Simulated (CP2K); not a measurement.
## Inner-shell spectrum of methanol monohydrate

Wanted: line positions and strengths at the O K and C K edges of methanol monohydrate.

Main program and level: CP2K 2026.2; linear-response TDDFT with core-valence separation, all-electron GAPW.

**1. Set-up**

Bond lengths: C1–O2 1.420 Å, C1–H4 1.093 Å, C1–H5 1.093 Å, C1–H6 1.093 Å, O2–H7 0.976 Å, O3–H8 0.981 Å, O3–H9 0.969 Å. Angles: C1–O2–H7 106.3°, O2–C1–H4 109.4°, O2–C1–H5 108.9°, O2–C1–H6 109.4°, H4–C1–H5 109.4°, H4–C1–H6 110.2°, H5–C1–H6 109.4°, H8–O3–H9 101.5°.

**2. Relaxing the start structure**

The start structure is a rough guess, built from the bonding pattern.

File run.inp:

```
&GLOBAL
  PROJECT mol
  RUN_TYPE GEO_OPT
  PRINT_LEVEL LOW
  PREFERRED_DIAG_LIBRARY SCALAPACK
&END GLOBAL
&MOTION
  &GEO_OPT
    OPTIMIZER BFGS
    MAX_ITER 160
    MAX_FORCE 1.0E-3
    RMS_FORCE 6.0E-4
    MAX_DR 2.0E-2
    RMS_DR 1.0E-2
  &END GEO_OPT
&END MOTION
&FORCE_EVAL
  &DFT
    BASIS_SET_FILE_NAME BASIS_MOLOPT_UZH
    POTENTIAL_FILE_NAME POTENTIAL_UZH
    CHARGE 0
    &MGRID
      CUTOFF 320
      REL_CUTOFF 40
    &END MGRID
    &SCF
      EPS_SCF 1.0E-6
      MAX_SCF 60
    &END SCF
    &XC
      &XC_FUNCTIONAL PBE
      &END XC_FUNCTIONAL
    &END XC
  &END DFT
  &SUBSYS
    &CELL
      ABC 11 11 11
      PERIODIC XYZ
    &END CELL
    &TOPOLOGY
      &CENTER_COORDINATES
      &END CENTER_COORDINATES
    &END TOPOLOGY
    &COORD
      C    -1.219700   -0.201800    0.318400
      O     0.165900   -0.502300    0.396500
      O     2.027100    1.063000   -0.848500
      H    -1.788300   -1.129800    0.220600
      H    -1.396300    0.426700   -0.557600
      H    -1.526700    0.335200    1.219000
      H     0.279900   -1.063600    1.186300
      H     1.354200    0.589500   -0.314100
      H     2.104000    0.483000   -1.620500
    &END COORD
    &KIND C
      BASIS_SET TZV2P-MOLOPT-PBE-GTH-q4
      POTENTIAL GTH-PBE-q4
    &END KIND
    &KIND O
      BASIS_SET TZV2P-MOLOPT-PBE-GTH-q6
      POTENTIAL GTH-PBE-q6
    &END KIND
    &KIND H
      BASIS_SET TZV2P-MOLOPT-PBE-GTH-q1
      POTENTIAL GTH-PBE-q1
    &END KIND
  &END SUBSYS
&END FORCE_EVAL
```

The run is started by

```console
$ OMP_NUM_THREADS=2 cp2k.psmp -i run.inp -o run.out
```

Numbers of over 12 decimals in the logs are rounded to 6 here.

Log:

```text
 [... set-up and first SCF ...]
    13 DIIS/Diag.  0.98E-06    0.4     0.00000086       -41.3099477171 -2.81E-12
  *** SCF run converged in    13 steps ***
  Electronic density on regular grids:        -21.9999999533        0.0000000467
  Core density on regular grids:               21.9999999990       -0.0000000010
  Total charge density on r-space grids:        0.0000000457
  Total charge density g-space grids:           0.0000000457
  Overlap energy of the core charge distribution:               9.56633e-07
[...]
Total charge density on r-space grids:        0.0000000056
  Total charge density g-space grids:           0.0000000056
  Overlap energy of the core charge distribution:               8.12603e-07
  Self energy of the core charge distribution:               -104.852870
  Core Hamiltonian energy:                                     30.957545
  Hartree energy:                                              43.494243
  Exchange-correlation energy:                                -10.911175
  Total energy:                                               -41.312256
 ENERGY| Total FORCE_EVAL ( QS ) energy [hartree]            -41.312256
```

Wall time 3.6 min (2 threads of Arm Neoverse V2, shared host); peak memory 0.72 GiB.

The optimisation converged. Bond lengths (Å): C1–O2 1.442, C–H 1.096 to 1.101, O–H 0.971 to 0.982.

**3. O K edge, PBEh(45%), aug-cc-pVDZ**

These atoms are excited: O2 (bonded to C and H, takes 1 H bond) and O3 (bonded to 2 H, gives 1 H bond).

File run.inp:

```
&GLOBAL
  PROJECT mol
  RUN_TYPE ENERGY
  PRINT_LEVEL LOW
  PREFERRED_DIAG_LIBRARY SCALAPACK
&END GLOBAL
&FORCE_EVAL
  &DFT
    BASIS_SET_FILE_NAME EMSL_BASIS_SETS
    POTENTIAL_FILE_NAME POTENTIAL
    AUTO_BASIS RI_XAS MEDIUM
    CHARGE 0
    &MGRID
      CUTOFF 300
      REL_CUTOFF 50
      NGRIDS 5
    &END MGRID
    &QS
      METHOD GAPW
    &END QS
    &POISSON
      PERIODIC NONE
      PSOLVER WAVELET
    &END POISSON
    &SCF
      SCF_GUESS ATOMIC
      EPS_SCF 1.0E-07
      MAX_SCF 60
    &END SCF
    &XC
      &XC_FUNCTIONAL
        &HYB_GGA_XC_PBEH
          _BETA 0.45
        &END HYB_GGA_XC_PBEH
      &END XC_FUNCTIONAL
      &HF
        FRACTION 0.45
        &MEMORY
          MAX_MEMORY 4800
        &END MEMORY
      &END HF
    &END XC
    &XAS_TDP
      &DONOR_STATES
        DEFINE_EXCITED BY_INDEX
        ATOM_LIST 2 3
        STATE_TYPES 1s 1s
        N_SEARCH 3
        LOCALIZE
      &END DONOR_STATES
      TAMM_DANCOFF T
      N_EXCITED 24
      GRID O 150 200
      &KERNEL
        RI_REGION 3
        &XC_FUNCTIONAL
          &HYB_GGA_XC_PBEH
            _BETA 0.45
          &END HYB_GGA_XC_PBEH
        &END XC_FUNCTIONAL
        &EXACT_EXCHANGE
          FRACTION 0.45
        &END EXACT_EXCHANGE
      &END KERNEL
    &END XAS_TDP
    &LOCALIZE
    &END LOCALIZE
  &END DFT
  &SUBSYS
    &CELL
      ABC 13 13 13
      PERIODIC NONE
    &END CELL
    &TOPOLOGY
      &CENTER_COORDINATES
      &END CENTER_COORDINATES
    &END TOPOLOGY
    &COORD
      C    -1.275119   -0.213911    0.342595
      O     0.124111   -0.544489    0.455728
      O     2.095518    1.066198   -0.869664
      H    -1.889259   -1.117957    0.212052
      H    -1.373382    0.416761   -0.547902
      H    -1.635564    0.353050    1.215154
      H     0.260903   -1.048702    1.273711
      H     1.449225    0.507858   -0.384423
      H     2.243567    0.581191   -1.697253
    &END COORD
    &KIND C
      BASIS_SET aug-cc-pVDZ
      POTENTIAL ALL
    &END KIND
    &KIND O
      BASIS_SET aug-cc-pVDZ
      POTENTIAL ALL
    &END KIND
    &KIND H
      BASIS_SET aug-cc-pVDZ
      POTENTIAL ALL
    &END KIND
  &END SUBSYS
&END FORCE_EVAL
```

Log:

```text
[banner, memory and clock lines left out]
 [... set-up lines ...]
 [... banner ...]
 TOTAL NUMBERS AND MAXIMUM NUMBERS
  Total number of            - Atomic kinds:                                   3
                             - Atoms:                                          9
                             - Shell sets:                                    54
                             - Shells:                                        57
                             - Primitive Cartesian functions:                 93
                             - Cartesian basis functions:                    129
                             - Spherical basis functions:                    123
  Maximum angular momentum of the orbital basis functions:                     2
 SCF PARAMETERS         Density guess:                                    ATOMIC
                        max_scf:                                              60
                        max_scf_history:                                       0
                        max_diis:                                              4
                        eps_scf:                                        1.00E-07
                        eps_scf_history:                                0.00E+00
                        eps_diis:                                       1.00E-01
                        eps_eigval:                                     1.00E-05
                        level_shift [a.u.]:                             0.000000
                        Mixing method:                           DIRECT_P_MIXING
                        No outer SCF
 Extrapolation method: initial_guess
 Number of electrons:                                                         28
 Number of occupied orbitals:                                                 14
 Number of molecular orbitals:                                                14
 Number of orbital functions:                                                123
 Number of independent orbital functions:                                    123
 SCF WAVEFUNCTION OPTIMIZATION
  Step     Update method      Time    Convergence         Total energy    Change
     1 P_Mix/Diag. 0.40E+00    4.5     0.53784988      -192.1399584552 -1.92E+02
     2 P_Mix/Diag. 0.40E+00    1.6     0.32104345      -191.9845272978  1.55E-01
     3 P_Mix/Diag. 0.40E+00    1.6     0.19300494      -191.9477124097  3.68E-02
     4 P_Mix/Diag. 0.40E+00    1.6     0.11597982      -191.9486520667 -9.40E-04
     5 P_Mix/Diag. 0.40E+00    1.5     0.06968012      -191.9578169140 -9.16E-03
     6 DIIS/Diag.  0.35E-02    1.5     0.04202792      -191.9665121276 -8.70E-03
     7 DIIS/Diag.  0.85E-03    1.5     0.00060203      -191.9843110670 -1.78E-02
     8 DIIS/Diag.  0.31E-03    1.5     0.00014783      -191.9843118742 -8.07E-07
     9 DIIS/Diag.  0.10E-03    1.5     0.00010686      -191.9843119162 -4.20E-08
    10 DIIS/Diag.  0.75E-04    1.5     0.00007370      -191.9843119162  6.97E-11
    11 DIIS/Diag.  0.14E-04    1.5     0.00000641      -191.9843119333 -1.72E-08
    12 DIIS/Diag.  0.33E-05    1.5     0.00000148      -191.9843119334 -1.13E-10
    13 DIIS/Diag.  0.10E-05    1.5     0.00000045      -191.9843119335 -1.17E-11
    14 DIIS/Diag.  0.84E-06    1.5     0.00000030      -191.9843119335 -3.69E-13
    15 DIIS/Diag.  0.15E-06    1.5     0.00000005      -191.9843119335 -2.56E-13
  *** SCF run converged in    15 steps ***
  Electronic density on regular grids:        -22.3807111786        5.6192888214
  Core density on regular grids:               28.0000000000       -0.0000000000
  Hard and soft densities (Lebedev):         -116.4635813861     -110.8442919524
  Total Rho_soft + Rho1_hard - Rho1_soft      -28.0000006124
  Total charge density (r-space):              -0.0000006124
  Total Rho_soft + Rho0_soft (g-space):        -0.0000006766
  Overlap energy of the core charge distribution:               2.17856e-06
  Self energy of the core charge distribution:               -183.395831
  Core Hamiltonian energy:                                    -17.270103
  Hartree energy:                                              57.247982
  Exchange-correlation energy:                                 -6.568090
  Hartree-Fock Exchange energy:                               -10.676499
  GAPW| Exc from hard and soft atomic rho1:                    -7.365421
  GAPW| local Eh = 1 center integrals:                        -23.956353
  Total energy:                                              -191.984312
  !===========================================================================!
  !                              XAS TDP                                      !
  !    Starting TDDFPT driven X-rays absorption spectroscopy calculations     !
  !===========================================================================!
  # Create and initialize the XAS_TDP environment
 LOCALIZE| The spread relative to a set of orbitals is computed
 LOCALIZE| Orbitals to be localized: Those with index between          1 and        3
 LOCALIZE| Spread defined by the Berry phase operator
 LOCALIZE| Optimal unitary transformation generated by Jacobi algorithm
  XAS_TDP| Reference calculation: Restricted Closed-Shell Kohn-Sham
  XAS_TDP| Tamm-Dancoff Approximation (TDA): On
  XAS_TDP| Transition Dipole Representation: VELOCITY
  XAS_TDP| EPS_PGF_XAS: 1.0E-05 (= EPS_PGF_ORB)
  XAS_TDP| EPS_FILTER: 1.0E-10
  XAS_TDP| Radial Grid(s) Info: Kind,  na,  nr
                                   O, 150, 200
  XAS_TDP| RI Region's Radius:  3.00 Ang
  XAS_TDP| XC Kernel Functional(s) used for the kernel:
 [... set-up lines ...]
  XAS_TDP| Exact Exchange Kernel: Yes
  EXACT_EXCHANGE| Scale: 0.450
  EXACT_EXCHANGE| Potential : Coulomb
  EXACT_EXCHANGE| EPS_SCREENING: 1.0E-08
  XAS_TDP| Overlap matrix occupation:  1.00
  # Localizing core orbitals for better identification
    Spread Functional     sum_in -w_i ln(|z_in|^2)    sum_in w_i(1-|z_in|^2)
                          sum_in w_i(1-|z_in|^2)/n
    Initial Spread (Berry) :                 0.2053465549        0.2051787523
                                             0.0683929174
    Localization by iterative Jacobi rotation
    Localization  for spin   1 converged in      1 iterations
    Spread Functional     sum_in -w_i ln(|z_in|^2)    sum_in w_i(1-|z_in|^2)
                          sum_in w_i(1-|z_in|^2)/n
    Total Spread (Berry) :                   0.2053464802        0.2051786777
                                             0.0683928926
  # Diagonalize localized MOs wrt the KS matrix in the subspace of each excited
    atom for better donor state identification.
  # Assign the relevant subset of the    3  lowest energy MOs to excited atoms
                    Associated    Associated        Distance to   MO spread (Ang^2)
  Spin  MO index    atom index     atom kind    MO center (Ang)   -w_i ln(|z_ij|^2)
     1         1             2             O          1.098E-04           1.498E-02
     1         2             3             O          1.153E-04           1.497E-02
  # Integrating the xc kernel on the atomic grids ...
      Excited atom, natoms in RI_REGION:
                 2                    8
                 3                    4
  # Computing the RI 3-center Coulomb integrals ...
  # Computing the RI 3-center Exchange integrals for batch    1(/   1) of 2 atoms of kind: O
  # Start of calculations for donor state of type 1s for atom   2 of kind O
    The following localized MO(s) have been associated with the donor state(s)
    based on the overlap with the components of a minimal STO basis:
                                             Spin   MO index     overlap(sum)
                                                1          1          0.99754
    The next best overlap for spin 1 is 0.00000 for MO with index    1
    Mulliken population analysis retricted to the associated MO(s) yields:
                                                  Spin  MO index     charge
                                                     1         1      0.998
    Calculations done:
    First singlet XAS excitation energy (eV):                530.334210
  # Start of calculations for donor state of type 1s for atom   3 of kind O
    The following localized MO(s) have been associated with the donor state(s)
    based on the overlap with the components of a minimal STO basis:
                                             Spin   MO index     overlap(sum)
                                                1          2          0.99773
    The next best overlap for spin 1 is 0.00000 for MO with index    1
    Mulliken population analysis retricted to the associated MO(s) yields:
                                                  Spin  MO index     charge
                                                     1         2      0.998
    Calculations done:
    First singlet XAS excitation energy (eV):                529.522672
  !===========================================================================!
  !     End of TDDFPT driven X-rays absorption spectroscopy calculations      !
  !===========================================================================!
 ENERGY| Total FORCE_EVAL ( QS ) energy [hartree]           -191.984312
```

The job ended after 33 s (2 threads; peak memory 1.4 GiB).

123 basis functions. The leading line of an atom is its first one with 35 % of the strongest within 2.5 eV of its lowest line over the strength cut. The first lines with a strength over 0.0015, states within 0.01 eV together:

| atom | energy (eV) | states | strength, one atom |
| --- | --- | --- | --- |
| O2 (bonded to C and H, takes 1 H bond) | 530.33 | 1 | 0.0147 |
|  | 531.86 | 1 | 0.0247 |
|  | 532.48 | 1 | 0.0074 |
|  | 533.06 | 1 | 0.0119 |
|  | 533.53 | 1 | 0.0052 |
|  | 534.27 | 1 | 0.0071 |
|  | 534.52 | 1 | 0.0094 |
| O3 (bonded to 2 H, gives 1 H bond) | 529.52 | 1 | 0.0129 |
|  | 530.83 | 1 | 0.0087 |
|  | 531.35 | 1 | 0.0026 |
|  | 531.79 | 1 | 0.0042 |
|  | 532.01 | 1 | 0.0059 |
|  | 532.37 | 1 | 0.0046 |
|  | 532.67 | 1 | 0.0049 |

On this uncorrected scale the thresholds (GW2X ionisation energy less its shift, from the run below) lie at O2 533.8 and O3 532.2 eV; lines above them are discretised continuum.

Broadened with Gaussians of full width 0.5 eV, alike atoms added (oscillator strength per eV; rows of zeros left out):

| E (eV) | sum | O2 | O3 |
| --- | --- | --- | --- |
| 529.00 | 0.001 | 0.000 | 0.001 |
| 529.25 | 0.011 | 0.000 | 0.011 |
| 529.50 | 0.024 | 0.000 | 0.024 |
| 529.75 | 0.014 | 0.001 | 0.014 |
| 530.00 | 0.010 | 0.008 | 0.002 |
| 530.25 | 0.026 | 0.025 | 0.001 |
| 530.50 | 0.025 | 0.020 | 0.005 |
| 530.75 | 0.019 | 0.004 | 0.015 |
| 531.00 | 0.013 | 0.000 | 0.013 |
| 531.25 | 0.008 | 0.001 | 0.007 |
| 531.50 | 0.019 | 0.011 | 0.008 |
| 531.75 | 0.054 | 0.040 | 0.014 |
| 532.00 | 0.056 | 0.039 | 0.018 |
| 532.25 | 0.032 | 0.017 | 0.016 |
| 532.50 | 0.033 | 0.015 | 0.017 |
| 532.75 | 0.039 | 0.016 | 0.023 |
| 533.00 | 0.046 | 0.025 | 0.021 |
| 533.25 | 0.045 | 0.020 | 0.025 |
| 533.50 | 0.044 | 0.013 | 0.032 |
| 533.75 | 0.029 | 0.008 | 0.020 |
| 534.00 | 0.025 | 0.010 | 0.015 |
| 534.25 | 0.043 | 0.022 | 0.021 |
| 534.50 | 0.040 | 0.026 | 0.014 |
| 534.75 | 0.021 | 0.015 | 0.006 |
| 535.00 | 0.016 | 0.010 | 0.007 |
| 535.25 | 0.018 | 0.013 | 0.005 |
| 535.50 | 0.016 | 0.013 | 0.003 |
| 535.75 | 0.017 | 0.013 | 0.004 |
| 536.00 | 0.018 | 0.015 | 0.003 |
| 536.25 | 0.017 | 0.016 | 0.001 |
| 536.50 | 0.012 | 0.008 | 0.005 |
| 536.75 | 0.012 | 0.003 | 0.009 |
| 537.00 | 0.017 | 0.006 | 0.011 |
| 537.25 | 0.025 | 0.010 | 0.016 |
| 537.50 | 0.015 | 0.006 | 0.009 |
| 537.75 | 0.004 | 0.002 | 0.002 |
| 538.00 | 0.003 | 0.002 | 0.001 |
| 538.25 | 0.005 | 0.002 | 0.003 |

**4. GW2X correction, O K edge**

Changed: GW2X switched on. The orbitals of the earlier run with this functional and basis are copied in, so most of the SCF is skipped.

Edit run.inp of step 3 so:

```diff
@@ -25,3 +25,3 @@
     &SCF
-      SCF_GUESS ATOMIC
+      SCF_GUESS RESTART
       EPS_SCF 1.0E-07
@@ -64,2 +64,4 @@
       &END KERNEL
+      &GW2X
+      &END GW2X
     &END XAS_TDP
```

Log:

```text
 [... SCF ...]
 Total energy:                                              -191.984312
 [...]
  # Start of calculations for donor state of type 1s for atom   2 of kind O
    The following localized MO(s) have been associated with the donor state(s)
    based on the overlap with the components of a minimal STO basis:
                                             Spin   MO index     overlap(sum)
                                                1          1          0.99754
    The next best overlap for spin 1 is 0.00000 for MO with index    1
    Mulliken population analysis retricted to the associated MO(s) yields:
                                                  Spin  MO index     charge
                                                     1         1      0.998
    - GW2X correction for donor MO with spin  1 and MO index    1:
                             iteration                convergence (eV)
                                     1                       17.117744
                                     2                        3.840512
                                     3                        0.074282
                                     4                        0.000024
      Final GW2X shift for this donor MO (eV):   5.473771
    Calculations done:
    First singlet XAS excitation energy (eV):                535.807984
    Ionization potentials for XPS (GW2X):                    539.246522
  # Start of calculations for donor state of type 1s for atom   3 of kind O
    The following localized MO(s) have been associated with the donor state(s)
    based on the overlap with the components of a minimal STO basis:
                                             Spin   MO index     overlap(sum)
                                                1          2          0.99773
    The next best overlap for spin 1 is 0.00000 for MO with index    1
    Mulliken population analysis retricted to the associated MO(s) yields:
                                                  Spin  MO index     charge
                                                     1         2      0.998
    - GW2X correction for donor MO with spin  1 and MO index    2:
                             iteration                convergence (eV)
                                     1                       16.743345
                                     2                        3.706310
                                     3                        0.068862
                                     4                        0.000020
      Final GW2X shift for this donor MO (eV):   5.990064
    Calculations done:
    First singlet XAS excitation energy (eV):                535.512740
    Ionization potentials for XPS (GW2X):                    538.205692
  !===========================================================================!
  !     End of TDDFPT driven X-rays absorption spectroscopy calculations      !
  !===========================================================================!
 ENERGY| Total FORCE_EVAL ( QS ) energy [hartree]           -191.099855
```

Run time: 13 s. Hardware: 2 threads; peak memory 1.3 GiB; 21 s of CPU time.

The closing ENERGY line (-191.100 Ha) differs from the SCF total energy (-191.984 Ha); it is printed after the GW2X step and isn't used here.

Against PBEh(45%) in aug-cc-pVDZ, the leading lines move by +5.48 eV (O2, to 535.81) and +5.99 eV (O3, to 535.51).

| atom | GW2X shift (eV) | core ionisation energy (eV) | leading line (eV) | term value (eV) |
| --- | --- | --- | --- | --- |
| O2 | 5.47 | 539.25 | 535.81 | 3.44 |
| O3 | 5.99 | 538.21 | 535.51 | 2.70 |

[end of part 1 of 2]

[Banner, clock and machine lines of the logs are left out without a mark of their own.]

[Logs are printed without paths, hosts, clocks, repeated set-up lines and the standing remarks that a program may print on its own settings, such as how far it seeks lower states.]

[Hosts, paths, dates, database ids (printed as entryN), source tags and the programs' standing remarks are cut or masked in the printed files.]
